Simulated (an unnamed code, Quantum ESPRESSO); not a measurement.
**Equation of state of cubic perovskite SrHfO3**

How stiff is cubic perovskite SrHfO3 under hydrostatic load? Each row scales the relaxed cell evenly and relaxes the atoms. The symmetry of the cell is held, so distortions that would lower it, which this phase may prefer, aren't tested. The phase is followed to these pressures whether or not it stays the stable one.

Calculated with Quantum ESPRESSO 7.5, PBEsol, GBRV 1.5 ultrasoft potentials, cutoff 680 eV, Fermi–Dirac smearing 0.02 eV, k-mesh 7×7×7, no spin polarisation, no spin-orbit coupling.

Reference cell, relaxed at zero pressure with PBEsol (Pm-3m): a = 4.0997 Å, b = 4.0997 Å, c = 4.0997 Å, α = 90.00°, β = 90.00°, γ = 90.00°.

```
atom       x       y       z
  Hf  0.5000  0.5000  0.5000
  Sr  0.0000  0.0000  0.0000
   O  0.5000  0.5000  0.0000
   O  0.5000  0.0000  0.5000
   O  0.0000  0.5000  0.5000
```

```
V (Å³/atom)    V/V0  P (GPa)  E − E0 (meV/atom)
    12.9542  0.9400   12.401               31.4
    13.2298  0.9600    7.818               13.7
    13.5055  0.9800    3.705                3.5
    14.0567  1.0200   −3.319                2.5
    14.6079  1.0600   −8.978               23.4
```

V0 = 13.7811 Å³ an atom, where the residual pressure P0 is +0.007 GPa. **Question.** Fit the Birch–Murnaghan law and give the pressure and the energy at V = 14.3323 Å³ an atom, a row left out above.

With the Eulerian strain f = ½[(V0/V)^(2/3) − 1] and F = (P − P0)/[3f(1 + 2f)^(5/2)], the third-order law is the line F = B0 + (3/2) B0 (B′ − 4) f.

```csv
f,F (GPa)
0.02106,176.97
0.01380,176.32
0.00678,175.81
−0.00656,174.75
−0.01905,173.26
```

A straight line through the 5 rows: the means are 0.003206 for f and 175.42 for F, Σ(Δx)² = 0.001034 and ΣΔxΔy = 0.09322, so the slope is 0.09322/0.001034 = 90.112 and the intercept 175.42 − (90.112)(0.003206) = 175.13.

Hence B0 = 175.1 GPa and B′ = 4 + (90.1)/(1.5 × 175.1) = 4.34. For the withheld volume f = −0.01290, F = 173.97 GPa and P = −6.30 GPa. The run itself gives −6.30 GPa, so the estimate misses by 0.00 GPa, a rounding's worth.

Integrating the same law gives E − E0 = (9/2) B0 V0 f²[1 + (B′ − 4) f] + P0(V0 − V), with 1 GPa Å³ = 6.2415 meV: 11.2 meV an atom. The run itself gives 10.5 meV, so the estimate misses by 0.7 meV; the fitted rows themselves lie up to 1.1 meV off the law.

The same fit over all rows at other levels or in other programs gives B0 = 171 GPa with PBEsol (unnamed code).

Measured cost of this study's runs, whether or not they are used above (PBEsol, SrHfO3, 5 atoms, k-mesh 7×7×7), on shared hosts:

| program | run | cutoff | hardware | runs | wall time |
| --- | --- | --- | --- | --- | --- |
| unnamed code | cell relaxation | 600 eV | 4 threads of Arm Neoverse V2 | 1 | 4.3 s |
| unnamed code | relaxation of atoms and bands | 600 eV | 4 threads of Arm Neoverse V2 | 7 | 4.1 to 5 s each |

[Logs are printed without paths, hosts, clocks, repeated set-up lines and the standing remarks that a program may print on its own settings, such as how far it seeks lower states.]
